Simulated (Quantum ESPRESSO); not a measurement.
# BN (4H polytype, cell built by hand): band edges, effective masses and transport, part 4 of 7

Aim: where do the bands of BN (4H polytype, cell built by hand) have their extrema, how heavy are electrons and holes, and what Seebeck coefficient follows?

Quantum ESPRESSO 7.5; DFT PBEsol, scalar-relativistic, plane waves, GBRV ultrasoft pseudopotentials.

So far, gap on the ground-state mesh (eV): step 2 (a first look on a coarse mesh) 5.51; step 3 (relaxation) 5.48. The relaxed cell has a = 2.546, c = 8.370 Å (conventional setting).

## Step 5: Bands over the whole zone

Transport needs the bands over the whole zone. They are solved at fixed density on 24×24×6 points, with empty bands.

Contents of nscf.in:

```
 &control
  verbosity = 'high'
    calculation='nscf',
    prefix='x',
    outdir='./tmp',
    pseudo_dir='./pseudo',
 /
 &system
  nbnd = 30
    ibrav=0,
    nat=8,
    ntyp=2,
    ecutwfc=45.0,
    ecutrho=270.0,
    occupations='fixed',
 /
 &electrons
  diago_full_acc = .true.
  diago_thr_init = 1.0d-9
    conv_thr=1.0d-12,
    mixing_beta=0.7,
    electron_maxstep=100,
 /
ATOMIC_SPECIES
 B      10.8100  B.upf
 N      14.0070  N.upf
CELL_PARAMETERS angstrom
     2.546336207    0.000000000    0.000000000
    -1.273168104    2.205191841    0.000000000
     0.000000000    0.000000000    8.369855289
ATOMIC_POSITIONS crystal
 B      0.666666667   0.333333333  -0.000292014
 B      0.000000000   0.000000000   0.250395765
 B      0.333333333   0.666666667   0.499707986
 B      0.000000000   0.000000000   0.750395765
 N      0.666666667   0.333333333   0.187913183
 N      0.000000000   0.000000000   0.436983066
 N      0.333333333   0.666666667   0.687913183
 N      0.000000000   0.000000000   0.936983066
K_POINTS automatic
 24 24 6 0 0 0
```

Run with:

```bash
$ OMP_NUM_THREADS=1 mpirun -n 4 pw.x -nk 4 -in nscf.in > nscf.out
```

The program printed:

```text
[banner, memory and clock lines left out]
Program PWSCF v.7.5

     Atomic positions and unit cell read from directory:
     ./tmp/x.save/

     Message from routine setup:
     using ibrav=0 with symmetry is DISCOURAGED, use correct ibrav instead

     G-vector sticks info

     bravais-lattice index     =            0
     lattice parameter (alat)  =       4.8119  a.u.
     unit-cell volume          =     317.1587 (a.u.)^3
     number of atoms/cell      =            8
     number of atomic types    =            2
     number of electrons       =        32.00
     number of Kohn-Sham states=           30
     kinetic-energy cutoff     =      45.0000  Ry
     charge density cutoff     =     270.0000  Ry
     Exchange-correlation= SLA  PW   PSX  PSC
                           (   1   4  10   8   0   0   0)

     celldm(1)=   4.811878  celldm(2)=   0.000000  celldm(3)=   0.000000
     celldm(4)=   0.000000  celldm(5)=   0.000000  celldm(6)=   0.000000

     crystal axes: (cart. coord. in units of alat)
               a(1) = (   1.000000   0.000000   0.000000 )
               a(2) = (  -0.500000   0.866025   0.000000 )
               a(3) = (   0.000000   0.000000   3.287019 )

     reciprocal axes: (cart. coord. in units 2 pi/alat)
               b(1) = (  1.000000  0.577350 -0.000000 )
               b(2) = (  0.000000  1.154701  0.000000 )
               b(3) = (  0.000000 -0.000000  0.304227 )

     PseudoPot. # 1 for B  read from file:
     ./pseudo/B.upf
     Pseudo is Ultrasoft + core correction, Zval =  3.0
     Using radial grid of  781 points,  4 beta functions with:
                l(1) =   0
                l(2) =   0
                l(3) =   1
                l(4) =   1
     Q(r) pseudized with  8 coefficients,  rinner =    1.100   1.100   1.100

     PseudoPot. # 2 for N  read from file:
     ./pseudo/N.upf
     Pseudo is Ultrasoft + core correction, Zval =  5.0
     Using radial grid of  729 points,  4 beta functions with:
                l(1) =   0
                l(2) =   0
                l(3) =   1
                l(4) =   1
     Q(r) pseudized with  8 coefficients,  rinner =    0.900   0.900   0.900

     atomic species   valence    mass     pseudopotential
     B                 3.00    10.81000     B ( 1.00)
     N                 5.00    14.00700     N ( 1.00)

     12 Sym. Ops. (no inversion) found ( 6 have fractional translation)

   Cartesian axes

     site n.     atom                  positions (alat units)
         1        B      tau(   1) = (   0.5000000   0.2886751  -0.0009599  )
         2        B      tau(   2) = (   0.0000000   0.0000000   0.8230556  )
         3        B      tau(   3) = (  -0.0000000   0.5773503   1.6425496  )
         4        B      tau(   4) = (   0.0000000   0.0000000   2.4665651  )
         5        N      tau(   5) = (   0.5000000   0.2886751   0.6176742  )
         6        N      tau(   6) = (   0.0000000   0.0000000   1.4363716  )
         7        N      tau(   7) = (  -0.0000000   0.5773503   2.2611836  )
         8        N      tau(   8) = (   0.0000000   0.0000000   3.0798811  )

   Crystallographic axes

     site n.     atom                  positions (cryst. coord.)
         1        B      tau(   1) = (  0.6666667  0.3333333 -0.0002920  )
         2        B      tau(   2) = (  0.0000000  0.0000000  0.2503958  )
         3        B      tau(   3) = (  0.3333333  0.6666667  0.4997080  )
         4        B      tau(   4) = (  0.0000000  0.0000000  0.7503958  )
         5        N      tau(   5) = (  0.6666667  0.3333333  0.1879132  )
         6        N      tau(   6) = (  0.0000000  0.0000000  0.4369831  )
         7        N      tau(   7) = (  0.3333333  0.6666667  0.6879132  )
         8        N      tau(   8) = (  0.0000000  0.0000000  0.9369831  )

     number of k points=   244
                       cart. coord. in units 2pi/alat
        k(    1) = (   0.0000000   0.0000000   0.0000000), wk =   0.0005787
        k(    2) = (   0.0000000   0.0000000   0.0507045), wk =   0.0011574
        k(    3) = (   0.0000000   0.0000000   0.1014090), wk =   0.0011574
        k(    4) = (   0.0000000   0.0000000  -0.1521135), wk =   0.0005787
        k(    5) = (   0.0000000   0.0481125   0.0000000), wk =   0.0034722
        k(    6) = (   0.0000000   0.0481125   0.0507045), wk =   0.0069444
        [...]

                       cryst. coord.
        k(    1) = (   0.0000000   0.0000000   0.0000000), wk =   0.0005787
        k(    2) = (   0.0000000   0.0000000   0.1666667), wk =   0.0011574
        k(    3) = (   0.0000000   0.0000000   0.3333333), wk =   0.0011574
        k(    4) = (   0.0000000   0.0000000  -0.5000000), wk =   0.0005787
        k(    5) = (   0.0000000   0.0416667   0.0000000), wk =   0.0034722
        k(    6) = (   0.0000000   0.0416667   0.1666667), wk =   0.0069444
        [...]

     Dense  grid:    23855 G-vectors     FFT dimensions: (  25,  25,  90)

     Smooth grid:    12913 G-vectors     FFT dimensions: (  24,  24,  72)

     Dynamical RAM for                 wfc:       0.74 MB

     Dynamical RAM for     wfc (w. buffer):       0.74 MB

     Dynamical RAM for           str. fact:       0.73 MB

     Dynamical RAM for           local pot:       0.00 MB

     Dynamical RAM for          nlocal pot:       1.58 MB

     Dynamical RAM for                qrad:       0.75 MB

     Dynamical RAM for          rho,v,vnew:       2.38 MB

     Dynamical RAM for           G-vectors:       1.46 MB

     Dynamical RAM for          h,s,v(r/c):       0.16 MB

     Dynamical RAM for          <psi|beta>:       0.03 MB

     Dynamical RAM for                 psi:       1.48 MB

     Dynamical RAM for                hpsi:       1.48 MB

     Dynamical RAM for                spsi:       1.48 MB

     Dynamical RAM for      wfcinit/wfcrot:       1.50 MB

     Dynamical RAM for           addusdens:       4.55 MB

     The potential is recalculated from file :
     ./tmp/x.save/charge-density

     Starting wfcs are   32 randomized atomic wfcs

     Band Structure Calculation
     Davidson diagonalization with overlap

     Computing kpt #:     1  of    61 on this pool

     Computing kpt #:     2  of    61 on this pool

     Computing kpt #:     3  of    61 on this pool

     Computing kpt #:     4  of    61 on this pool

     Computing kpt #:     5  of    61 on this pool

     Computing kpt #:     6  of    61 on this pool

     Computing kpt #:     7  of    61 on this pool

     Computing kpt #:     8  of    61 on this pool

     Computing kpt #:     9  of    61 on this pool

     Computing kpt #:    10  of    61 on this pool

     Computing kpt #:    11  of    61 on this pool

     Computing kpt #:    12  of    61 on this pool

     Computing kpt #:    13  of    61 on this pool

     Computing kpt #:    14  of    61 on this pool

     Computing kpt #:    15  of    61 on this pool

     Computing kpt #:    16  of    61 on this pool

[...]
Computing kpt #:    54  of    61 on this pool

     Computing kpt #:    55  of    61 on this pool

     Computing kpt #:    56  of    61 on this pool

     Computing kpt #:    57  of    61 on this pool

     Computing kpt #:    58  of    61 on this pool

     Computing kpt #:    59  of    61 on this pool

     Computing kpt #:    60  of    61 on this pool

     Computing kpt #:    61  of    61 on this pool

     ethr =  1.00E-09,  avg # of iterations = 30.1

     End of band structure calculation

          k = 0.0000 0.0000 0.0000 (  1605 PWs)   bands (ev):

    -9.1061  -7.6583  -7.5877  -4.8420   0.3424   5.6072   5.6672   9.2330
     9.2330  10.0736  10.0736  10.1799  10.1799  11.1526  11.2906  11.2906
    19.8569  19.8569  20.0111  20.5896  20.9728  20.9728  21.1256  21.2027
    21.8134  21.8260  21.8260  22.5752  22.5752  24.4938

          k = 0.0000 0.0000 0.0507 (  1612 PWs)   bands (ev):

    -9.0638  -8.0668  -7.1152  -5.0092   0.5836   4.3982   6.8957   9.2605
     9.2605   9.8715   9.8715  10.3990  10.3990  10.9091  11.2438  11.2438
    19.9168  19.9168  20.0978  20.5796  20.8606  20.8606  21.1168  21.1894
    21.9111  21.9111  21.9206  22.5374  22.5374  23.9924

          k = 0.0000 0.0000 0.1014 (  1612 PWs)   bands (ev):

    -8.9370  -8.4357  -6.5602  -5.4343   1.2295   3.2186   8.1274   9.3422
     9.3422   9.6543   9.6543  10.2391  10.6634  10.6634  11.1104  11.1104
    20.0854  20.0854  20.2851  20.5409  20.6117  20.6117  21.1081  21.1560
    22.0878  22.0878  22.2367  22.4310  22.4310  23.3475

          k = 0.0000 0.0000-0.1521 (  1606 PWs)   bands (ev):

    -8.7270  -8.7270  -5.9827  -5.9827   2.1416   2.1416   9.2714   9.2714
     9.4751   9.4751   9.4751   9.4751  10.9089  10.9089  10.9089  10.9089
    20.3322  20.3322  20.3322  20.3322  20.4489  20.4489  21.1219  21.1219
    22.2733  22.2733  22.2733  22.2733  22.7351  22.7351

     [... levels at further points cut ...]
          k = 0.3333 0.5774-0.1521 (  1614 PWs)   bands (ev):

    -3.6956  -3.6956  -3.5906  -3.5906   2.0593   2.0593   3.0831   3.0831
     3.7242   3.7242   4.4996   4.4996   7.2632   7.2632   7.4392   7.4392
    17.9260  17.9260  22.4379  22.4379  22.6447  22.6447  24.3113  24.3113
    25.7602  25.7602  26.3044  26.3044  27.3887  27.3887

     highest occupied, lowest unoccupied level (ev):    11.2906   16.6536

     XML data file, pseudopotentials, collected wavefunctions
```

Wall time 37 s (4 MPI ranks of Arm Neoverse V1, shared host); peak memory 0.08 GiB.

Numbers from this step:

```
gap on the band mesh : 5.363 eV
```

(Part 4 of 7 ends here.)

[Launcher and loader lines and one remark on files are left out of these logs.]

[Logs are printed without paths, hosts, clocks, repeated set-up lines and the standing remarks that a program may print on its own settings, such as how far it seeks lower states.]

[Hosts, paths, dates, database ids (printed as entryN), source tags and the programs' standing remarks are cut or masked in the printed files.]
